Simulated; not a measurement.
# Mg(0001) + 1 ML S (hollow) / vacuum / Mg(0001) under bias, part 2 of 2

Aim: the current through Mg(0001) + 1 ML S (hollow) / vacuum / Mg(0001) against voltage, with the density solved under bias.

unnamed code; plane-wave DFT, PBE, PAW files; relaxation of a short slab with its outermost layers held (the session's first sound run).

So far. Step 2 (Relaxation of a short slab): The largest force component on a free atom ends at 0.025 eV/Å, under the tolerance of 0.03, after 5 steps.

### Step 3. The bias sweep

Bulk layers are now laid under and over the relaxed middle, so that the leads repeat exactly. The density is solved on a 7×7 mesh with one point along the slab's normal, since vacuum closes the cell; the transmission takes a finer 16×16 mesh, because tunnelling weighs small parts of the zone. The current is taken at 300 K, and the energy step of 0.036 eV resolves that Fermi function; the density is filled with the wider smearing of 0.1 eV, which the coarser mesh needs. The outer part of each lead acts as a reservoir. Both signs of the bias are run because the two electrodes differ.

 

This step: plane-wave DFT, PBE, PAW files; density and current solved under bias between two reservoirs (Landauer), middle relaxed in a short slab, bulk layers laid on.

System of this step: Mg(0001) + 1 ML S (hollow) / vacuum / Mg(0001). The cell holds 22 atoms: 21 Mg and 1 S. Cell: a = 3.209 Å, b = 3.209 Å, c = 69.847 Å, α = 90.0°, β = 90.0°, γ = 120.0°. It derives from Mg. Regions: left lead, 12 atoms (11 Mg and 1 S); right lead, 10 atoms (10 Mg). Vacuum lies along c.

input.yaml reads:

```yaml
crystal:
  lattice:
    - [3.20927, 0.0, 0.0]
    - [-1.604635, 2.7793093476, 0.0]
    - [0.0, 0.0, 69.8474970601]
  atoms:
    - { symbol: Mg, position: [0.0, 0.0, 0.100218337] }
    - { symbol: Mg, position: [0.3333333333, 0.6666666667, 0.1375162376] }
    - { symbol: Mg, position: [0.0, 0.0, 0.1748141381] }
    - { symbol: Mg, position: [0.3333333333, 0.6666666667, 0.2121120387] }
    - { symbol: Mg, position: [0.0, 0.0, 0.2494099393] }
    - { symbol: Mg, position: [0.3333333333, 0.6666666667, 0.2867078398] }
    - { symbol: Mg, position: [0.0, 0.0, 0.3240057404] }
    - { symbol: Mg, position: [0.3333333333, 0.6666666667, 0.361303641] }
    - { symbol: Mg, position: [0.0, 0.0, 0.3986015415] }
    - { symbol: Mg, position: [0.3333333333, 0.6666666667, 0.4364001804] }
    - { symbol: Mg, position: [0.0, 0.0, 0.4753374576] }
    - { symbol: S, position: [0.3333333333, 0.6666666667, 0.4971477764] }
    - { symbol: Mg, position: [0.0, 0.0, 0.562536879] }
    - { symbol: Mg, position: [0.3333333333, 0.6666666667, 0.6013984585] }
    - { symbol: Mg, position: [0.0, 0.0, 0.638696359] }
    - { symbol: Mg, position: [0.3333333333, 0.6666666667, 0.6759942596] }
    - { symbol: Mg, position: [0.0, 0.0, 0.7132921602] }
    - { symbol: Mg, position: [0.3333333333, 0.6666666667, 0.7505900607] }
    - { symbol: Mg, position: [0.0, 0.0, 0.7878879613] }
    - { symbol: Mg, position: [0.3333333333, 0.6666666667, 0.8251858619] }
    - { symbol: Mg, position: [0.0, 0.0, 0.8624837624] }
    - { symbol: Mg, position: [0.3333333333, 0.6666666667, 0.899781663] }
kpoints:
  mp_grid: { grid: [7, 7, 1] }
hamiltonian:
  xc: pbe
scf:
  occupations: { method: fermi_dirac, width: 0.1 }
  max_iter: 80
output:
  current_voltage:
    leads: [[3, 5], [17, 19]]
    bias: [0.5, -0.5, 1.0, -1.0]
    kmesh: [16, 16]
    de: 0.036
    electrode_ends: [11, 12]
  write_potential: true
  write_density: true
  volumetric_format: npy
  elf: true
```

Run with:

```sh
$ dft run input.yaml --threads 8 --pin off --max-ram 14336MiB --backend cpu --events-out ev --progress --plain --runs-dir out
```

Numbers of over 12 decimals in the logs are rounded to 6 here.

What it wrote:

```text
[...]
Crystal: 22 atoms, lattice volume = 623.009 Å³
Basis set: ecut = 420 eV, 12353 PW (Γ)
Bands: 130, of which v1, the nominal top of the filled ones, is band 108 counted from 1 (107 counted from 0)
Symmetry: 6 space group operations
[...]
k-points: 8 of 49 (time reversal used)
[...]
SCF iter   1: F=—  HF=-41302.697782 eV  |F-HF|=—  |Δ(HF+E_count)|=         —  Δρ=7.83e-3  dr2=2.88e2  ethr=1.77e-3  ⟨swp⟩=9.9  Hψ=4756  notcnv=0  defer=27
[...]
SCF iter   8: F=-41301.755708 eV  HF=-41301.755708 eV  |F-HF|=4.07e-9  |Δ(HF+E_count)|=   1.12e-8  Δρ=7.97e-7  dr2=7.20e-9  ethr=4.63e-11  ⟨swp⟩=14.1  Hψ=3662  notcnv=0
SCF 1 converged in 8 iterations: F = -41301.755708 eV  dr2 = 7.20e-9
[...]
bias +0 V, iteration  1: dr2 3.62e-2 eV, mean Fermi level 3.8804 eV
bias +0 V, iteration  2: dr2 3.63e-4 eV, mean Fermi level 3.8839 eV
bias +0 V, iteration  3: dr2 3.00e-5 eV, mean Fermi level 3.8844 eV
bias +0 V, iteration  4: dr2 2.97e-6 eV, mean Fermi level 3.8846 eV
bias +0 V, iteration  5: dr2 1.55e-7 eV, mean Fermi level 3.8846 eV
bias +0 V, iteration  6: dr2 4.43e-9 eV, mean Fermi level 3.8846 eV
bias +0.5 V, iteration  1: dr2 8.43e1 eV, mean Fermi level 3.8211 eV
bias +0.5 V, iteration  2: dr2 1.12e1 eV, mean Fermi level 3.8631 eV
bias +0.5 V, iteration  3: dr2 4.00e-2 eV, mean Fermi level 3.8712 eV
bias +0.5 V, iteration  4: dr2 1.92e-3 eV, mean Fermi level 3.8726 eV
bias +0.5 V, iteration  5: dr2 1.80e-4 eV, mean Fermi level 3.8723 eV
bias +0.5 V, iteration  6: dr2 1.59e-5 eV, mean Fermi level 3.8723 eV
bias +0.5 V, iteration  7: dr2 3.71e-6 eV, mean Fermi level 3.8723 eV
bias +0.5 V, iteration  8: dr2 2.30e-7 eV, mean Fermi level 3.8724 eV
bias +0.5 V, iteration  9: dr2 7.11e-9 eV, mean Fermi level 3.8724 eV
bias -0.5 V, iteration  1: dr2 4.24e-3 eV, mean Fermi level 3.8969 eV
bias -0.5 V, iteration  2: dr2 9.22e-4 eV, mean Fermi level 3.8972 eV
bias -0.5 V, iteration  3: dr2 3.56e-5 eV, mean Fermi level 3.8975 eV
bias -0.5 V, iteration  4: dr2 3.05e-6 eV, mean Fermi level 3.8976 eV
bias -0.5 V, iteration  5: dr2 3.72e-7 eV, mean Fermi level 3.8977 eV
bias -0.5 V, iteration  6: dr2 4.05e-8 eV, mean Fermi level 3.8977 eV
bias +1 V, iteration  1: dr2 2.53e-2 eV, mean Fermi level 3.8585 eV
bias +1 V, iteration  2: dr2 1.63e-3 eV, mean Fermi level 3.8587 eV
bias +1 V, iteration  3: dr2 2.59e-4 eV, mean Fermi level 3.8591 eV
bias +1 V, iteration  4: dr2 9.71e-6 eV, mean Fermi level 3.8592 eV
bias +1 V, iteration  5: dr2 2.25e-6 eV, mean Fermi level 3.8593 eV
bias +1 V, iteration  6: dr2 1.81e-7 eV, mean Fermi level 3.8594 eV
bias +1 V, iteration  7: dr2 3.87e-8 eV, mean Fermi level 3.8594 eV
bias -1 V, iteration  1: dr2 2.40e-2 eV, mean Fermi level 3.9101 eV
bias -1 V, iteration  2: dr2 2.66e-2 eV, mean Fermi level 3.9088 eV
bias -1 V, iteration  3: dr2 3.47e-4 eV, mean Fermi level 3.9103 eV
bias -1 V, iteration  4: dr2 2.77e-5 eV, mean Fermi level 3.9104 eV
bias -1 V, iteration  5: dr2 1.78e-5 eV, mean Fermi level 3.9107 eV
bias -1 V, iteration  6: dr2 1.04e-6 eV, mean Fermi level 3.9107 eV
bias -1 V, iteration  7: dr2 9.93e-8 eV, mean Fermi level 3.9107 eV
transmission: 144 of 1440 steps passed
transmission: 288 of 1440 steps passed
[...]
transmission: 1440 of 1440 steps passed
[...]
SCF converged after 8 iterations
Free energy (F): -41301.755708 eV
[...]
Internal energy: -41301.423738 eV  (E = F + TS)
E sigma→0 (E₀):  -41301.589723 eV
Entropy (-TS):   -0.331970 eV (-15.090 meV/atom)
Fermi energy:    3.882794 eV
[...]
--- Band table (eV; the first three rows and the last of 8) ---
  k-point 0: bands = [... 104 lower, 1.6071, 1.7986, 2.2982, 2.5089, 3.3673, 3.6462, 4.3298, 4.6925, ... 18 higher]
  k-point 1: bands = [... 104 lower, 1.9647, 2.1806, 2.6546, 2.8753, 3.4289, 3.7530, 4.0167, 4.4975, ... 18 higher]
  k-point 2: bands = [... 104 lower, 2.3857, 3.0252, 3.2999, 3.7360, 3.9203, 3.9738, 4.7581, 5.0583, ... 18 higher]
  k-point 7: bands = [... 104 lower, 4.1447, 4.2217, 4.2243, 4.2393, 4.2501, 4.2899, 4.3597, 4.3776, ... 18 higher]
--- Current–voltage curve ---
  leads      : [3, 5] from 7.00 to 27.84 and [17, 19] from 42.01 to 62.85 Å, reservoirs outside 20.26 and 49.58
  electrodes : end at 34.72 and 39.29 Å
  density    : 174 bands, filled at a thermal energy of 1.000e-1 eV; current at 300 K
  bias (V)   current (A)   every other point   every other energy   edges, levels   drop (V)   electrons moved   misfit (meV)   iterations
        +0      0.0000e0            0.0000e0             0.0000e0        0.0000e0     +0.000            0.00e0           76.6   6
      +0.5     7.4352e-7           8.1302e-7            7.4321e-7       1.7945e-9     +0.490           1.03e-2           77.3   9
      -0.5    -5.8469e-7          -5.4695e-7           -5.8484e-7      1.2746e-10     -0.491          -1.05e-2           73.5   6
        +1     1.7287e-6           1.7880e-6            1.7270e-6       1.8928e-8     +0.980           2.05e-2           78.7   7
        -1    -1.1509e-6          -1.0982e-6           -1.1511e-6       1.2169e-9     -0.981          -2.09e-2           69.9   7
  At 0 V the conductance is 1.6939e-6 S, 1.8991e13 S/m².
```

Elapsed: 4.4 min, on 8 threads of Arm Neoverse V2, shared host; peak memory 4 GiB; 29 min of CPU time.

The column dr2 measures how far the density is from self-consistency, as an energy; F and HF (Harris–Foulkes) agree once it is small.

Numbers from this step:

| Property | Result |
| --- | --- |
| free energy | -41301.7557 eV |
| energy at zero smearing | -41301.5897 eV |
| Fermi energy | 3.883 eV |
| conductance at 0 V | 1.90e13 S/m² |
| conductance at 0 V per cell | 0.02186 G₀ |
| current at 0.5 V | 7.44e-7 A |
| voltage drop at 0.5 V | 0.4904 V |
| current at -0.5 V | -5.85e-7 A |
| voltage drop at -0.5 V | -0.4912 V |
| current at 1 V | 1.73e-6 A |
| voltage drop at 1 V | 0.9799 V |
| current at -1 V | -1.15e-6 A |
| voltage drop at -1 V | -0.9806 V |
| cell area | 8.920 Å² |
| I/V at the lowest positive bias, per cell | 0.01919 G₀ |

Cell area 8.920 Å². Current through one cell, I against bias:

```csv
bias (V),"current through one cell, I (μA)"
-1.000,-1.15
-0.500,-0.585
0.000,0
0.500,0.744
1.000,1.73
```

Curves for up to five of the biases; the window between the two Fermi levels is ±V/2. Table of transmission per spin, zone mean by energy, zero at the mean Fermi level; read off at these points:

```csv
energy (eV),0 V,0.5 V,-0.5 V,1 V,-1 V
-0.792,-,-,-,0.0248,0.0121
-0.684,-,-,-,0.0152,0.0105
-0.576,-,-,-,0.0178,0.0114
-0.468,-,0.0120,0.0138,0.0183,0.0131
-0.324,-,0.0146,0.0130,0.0155,0.00947
-0.216,0.0217,0.0159,0.0147,0.0163,0.0119
-0.180,0.0261,0.0177,0.0180,0.0175,0.0125
-0.108,0.0184,0.0180,0.0133,0.0178,0.0126
0.000,0.0214,0.0196,0.0134,0.0186,0.0130
0.072,0.0271,0.0227,0.0148,0.0213,0.0142
0.108,0.0200,0.0173,0.0155,0.0225,0.0174
0.216,0.0202,0.0188,0.0177,0.0266,0.0161
0.324,-,0.0269,0.0196,0.0233,0.0183
0.468,-,0.0246,0.0217,0.0283,0.0204
0.576,-,-,-,0.0309,0.0227
0.684,-,-,-,0.0309,0.0242
0.792,-,-,-,0.0385,0.0259
```

Open channels of the leads at 0 V, zone mean against energy, zero at the Fermi level:

```csv
energy (eV),channels left,channels right
-0.288,0.824,0.848
-0.252,0.824,0.824
-0.216,0.848,0.871
-0.180,0.871,0.895
-0.144,0.941,0.941
-0.108,0.895,0.941
-0.072,0.941,0.941
-0.036,0.941,0.941
0.000,1.04,0.941
0.036,1.06,1.06
0.072,1.06,1.06
0.108,0.965,0.965
0.144,0.965,0.941
0.180,0.988,1.08
0.216,1.06,1.01
0.252,1.01,1.01
0.288,1.01,1.01
```

Hartree potential energy less that at 0 V, planar mean against z:

```csv
z (Å),0.5 V (eV),-0.5 V (eV),1 V (eV),-1 V (eV)
0,-0.0181,0.0103,-0.0345,0.0208
5,0.222,-0.226,0.444,-0.451
10,0.237,-0.236,0.473,-0.470
15,0.236,-0.235,0.471,-0.471
20,0.234,-0.229,0.467,-0.457
25,0.234,-0.234,0.467,-0.466
30,0.234,-0.234,0.467,-0.467
35,0.222,-0.227,0.440,-0.454
40,-0.254,0.253,-0.507,0.504
45,-0.257,0.258,-0.514,0.513
50,-0.254,0.261,-0.508,0.520
55,-0.260,0.262,-0.521,0.523
60,-0.261,0.262,-0.520,0.524
65,-0.249,0.244,-0.498,0.488
```

Valence density in the ca plane at fractional y = 0.667, with atoms of Mg and S within 0.2 Å of it. It is the smooth field of the valence electrons, not physical close to the nuclei.

Ten steps, logarithmic in the rise over the least value, from '0' (0 e/Å³) to '9' (19 e/Å³), each cell a mean:
```
00000100000000000000111111000000000011000000
00000100000000000000111111000000000011000000
00000000000011000000112222100000000000000000
10000000000254100000123333210000000000000013
10000000001698410000123333320000000000000027
10000000001799510000123323320000000000000038
10000000001365200000123333310000000000000014
00000000000011000000112222100000000000000001
```
Columns run along c (16.0 Å, from fractional 0.37 to 0.60 of the cell), rows up along a (3.2 Å). Atoms in or near the plane, at fractional coordinates: Mg at (0.44, 0.33), S at (0.50, 0.33).

Electrostatic potential energy in the ca plane at fractional y = 0.667, with atoms of Mg and S within 0.2 Å of it. With pseudopotentials it is smooth inside the atoms' cores, unlike the true potential.

Values in eV, 5 rows by 16 columns, each cell a mean:
```
  5   0   0   5   4   5   2  -2   5   8   9   8   3  -3   4   5
  4   1   1   4   0   3   3   1   2   5   9   8   4   0   4   2
  0   5   5   1 -27  -7   5   4 -22 -15   8   8   6   5   5 -12
 -1   5   5   0 -33 -10   5   4 -25 -19   8   8   6   5   5 -16
  3   3   3   3  -8   1   4   2  -6  -1   9   8   5   2   5  -1
```
Columns run along c (16.0 Å, from fractional 0.37 to 0.60 of the cell; values clipped at the 3rd and 97th percentile), rows up along a (3.2 Å). Atoms in or near the plane, at fractional coordinates: Mg at (0.44, 0.33), S at (0.50, 0.33).

ELF in the ca plane at fractional y = 0.667, with atoms of Mg and S within 0.2 Å of it. It is the smooth field of the valence electrons, not physical close to the nuclei.

Values, 5 rows by 16 columns, each cell a mean:
```
0.51 0.16 0.16 0.50 0.49 0.60 0.28 0.06 0.29 0.20 0.03 0.11 0.34 0.08 0.33 0.52
0.46 0.28 0.27 0.47 0.22 0.44 0.32 0.20 0.64 0.58 0.15 0.11 0.46 0.21 0.41 0.34
0.30 0.59 0.60 0.33 0.31 0.22 0.38 0.56 0.66 0.80 0.44 0.10 0.64 0.69 0.54 0.20
0.29 0.62 0.63 0.31 0.34 0.22 0.38 0.59 0.50 0.73 0.49 0.10 0.66 0.74 0.55 0.23
0.40 0.41 0.41 0.42 0.15 0.31 0.36 0.36 0.78 0.78 0.28 0.10 0.54 0.40 0.47 0.23
```
Columns run along c (16.0 Å, from fractional 0.37 to 0.60 of the cell), rows up along a (3.2 Å). Atoms in or near the plane, at fractional coordinates: Mg at (0.44, 0.33), S at (0.50, 0.33).

The biased cycles converged, and the potential of a lead differs from one period to the next by at most 79 meV, more than the few hundredths of an eV wanted.

By hand: at 1 V the transmission averages 0.0216 per spin between −V/2 and V/2, so I ≈ G0 T V = 7.748×10⁻⁵ S × 0.0216 × 1 V = 1.7e-6 A, against 1.7e-6 A from the program's sum.

### Step 4. Slope of the curve

r

This step: plane-wave DFT, PBE, PAW files; density and current solved under bias between two reservoirs (Landauer), differences of the sweep.

The dI/dV by differences by bias:

```csv
bias (V),dI/dV by differences (G0 a cell)
-0.750,0.0146
-0.250,0.0151
0.250,0.0192
0.750,0.0254
```

Rectification, by row:

```csv
|V| (V),I(+V) / |I(-V)|
0.5,1.272
1,1.502
```

### Step 5. Summary of results

```json
{
  "conductance at 0 V": "1.9e13 S/m²",
  "current density at -1 V": "-1.29e13 A/m²",
  "current density at -0.5 V": "-6.56e12 A/m²",
  "current density at 0.5 V": "8.34e12 A/m²",
  "current density at 1 V": "1.94e13 A/m²",
  "voltage drop at 1 V": "0.980 V"
}
```

In words: The junction passes 1.9e13 A/m² at 1 V and has a conductance of 1.9e13 S/m² at 0 V. With 0.022 G0 per surface cell the junction is in the tunnelling regime. 98.0 % of the bias falls between the cuts in the two leads at 1 V, the rest at the reservoirs. From 0.5 to 1 V in size, I/V changes by a factor of 1.2 on the positive branch (superlinear) and 0.98 on the negative one (near linear). At ±1 V the current is 1.5 times larger when the lower lead has the higher Fermi level, and the half mesh gives the same sense (1.6). The leads' potential fails to repeat by up to 79 meV, more than the few hundredths of an eV wanted. On every other k-point the current differs by up to 9.3 % (at 0.5 V), a sign, though no proof, that the mesh serves. After relaxation the S layer stands 1.5 Å over the lower face and 4.6 Å under the upper one. A full monolayer in a 1×1 cell is an idealisation; many of these adsorbates order at lower coverage.

[Logs are printed without paths, hosts, clocks, repeated set-up lines and the standing remarks that a program may print on its own settings, such as how far it seeks lower states.]

[Hosts, paths, dates, database ids (printed as entryN), source tags and the programs' standing remarks are cut or masked in the printed files.]
